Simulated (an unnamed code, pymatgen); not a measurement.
# From a powder pattern to the unit cell

A single-phase powder gives the lines below with X-rays of λ = 0.7749 Å. Its formula is Mg3NiN. Its calculated density is 2.52 g/cm³.

The pattern is calculated, not measured: kinematic powder X-ray diffraction, neutral independent atoms without anomalous dispersion, Lorentz-polarisation factor of an unpolarised beam without monochromator (pymatgen; no thermal factor). Listed are lines of intensity 0.1 or more between 0° and 55°.

| 2θ (°) | d (Å) | I |
| --- | --- | --- |
| 9.712 | 4.5770 | 100.0 |
| 13.751 | 3.2364 | 43.5 |
| 16.862 | 2.6425 | 3.9 |
| 19.495 | 2.2885 | 72.0 |
| 21.822 | 2.0469 | 53.5 |
| 23.935 | 1.8686 | 17.3 |
| 27.706 | 1.6182 | 49.7 |
| 29.423 | 1.5257 | 27.8 |
| 31.054 | 1.4474 | 7.1 |
| 32.611 | 1.3800 | 1.4 |
| 34.104 | 1.3213 | 16.4 |
| 35.542 | 1.2694 | 11.9 |
| 36.931 | 1.2233 | 7.5 |
| 39.584 | 1.1442 | 7.1 |
| 40.856 | 1.1101 | 14.3 |
| 42.096 | 1.0788 | 3.5 |
| 43.306 | 1.0500 | 0.4 |
| 44.491 | 1.0234 | 17.7 |
| 45.651 | 0.9988 | 9.1 |
| 46.788 | 0.9758 | 1.6 |
| 49.002 | 0.9343 | 11.7 |
| 50.081 | 0.9154 | 3.8 |
| 51.143 | 0.8976 | 3.4 |
| 52.190 | 0.8808 | 0.2 |
| 54.241 | 0.8499 | 6.4 |

Find the lattice, the cell and the symmetry.

Take 1/d² = (2 sin θ/λ)² for each line. The values are whole multiples N of one number, 0.047735 Å⁻², so the metric is cubic with N = h² + k² + l².

```
2θ (°)  1/d² (Å⁻²)   N       hkl  a = d√N (Å)
 9.712     0.04774   1       100       4.5770
13.751     0.09547   2       110       4.5771
16.862     0.14320   3       111       4.5771
19.495     0.19095   4       200       4.5769
21.822     0.23867   5       210       4.5771
23.935     0.28642   6       211       4.5769
27.706     0.38188   8       220       4.5770
29.423     0.42961   9  221, 300       4.5770
31.054     0.47735  10       310       4.5770
32.611     0.52509  11       311       4.5770
34.104     0.57281  12       222       4.5770
35.542     0.62055  13       320       4.5770
36.931     0.66828  14       321       4.5770
39.584     0.76376  16       400       4.5770
40.856     0.81151  17  410, 322       4.5770
42.096     0.85925  18  411, 330       4.5769
43.306     0.90695  19       331       4.5770
44.491     0.95472  20       420       4.5770
45.651     1.00246  21       421       4.5770
46.788     1.05018  22       332       4.5770
49.002     1.14566  24       422       4.5770
50.081     1.19339  25  430, 500       4.5770
51.143     1.24110  26  431, 510       4.5770
52.190     1.28884  27  511, 333       4.5770
54.241     1.38433  29  432, 520       4.5770
```

Cell: a = 4.5770 Å; volume 95.9 Å³.

In the true structure no condition holds for general hkl: the lattice is primitive. The space group sets no further condition on zones or rows. Absences alone leave P23, Pm-3, P432, P-43m and Pm-3m; intensities must choose among them.

Z = ρV/(1.6605 M) = 2.52 × 95.9/(1.6605 × 145.62) = 1.00, so Z = 1.

Structure used (Mg₃NiN, Pm-3m (no. 221)):

```csv
site,atom,x,y,z
1b,Ni,1/2,1/2,1/2
3c,Mg,1/2,1/2,0
1a,N,0,0,0
```

A made-up structure: cell and coordinates come from a PBEsol relaxation of a made-up starting structure.

What the underlying runs cost (Mg3NiN), all on 4 threads of AMD EPYC 9B45 (Zen 5), shared host:

| program | run | level | atoms | k-mesh | cutoff | wall time |
| --- | --- | --- | --- | --- | --- | --- |
| pymatgen | X-ray powder pattern | – | – | – | – | 0.9 s |
| unnamed code | cell relaxation | PBEsol, spin-polarised | 5 | 6×6×6 | 420 eV | 4.4 s |

[Logs are printed without paths, hosts, clocks, repeated set-up lines and the standing remarks that a program may print on its own settings, such as how far it seeks lower states.]

[A formula made up here can match a known compound.]
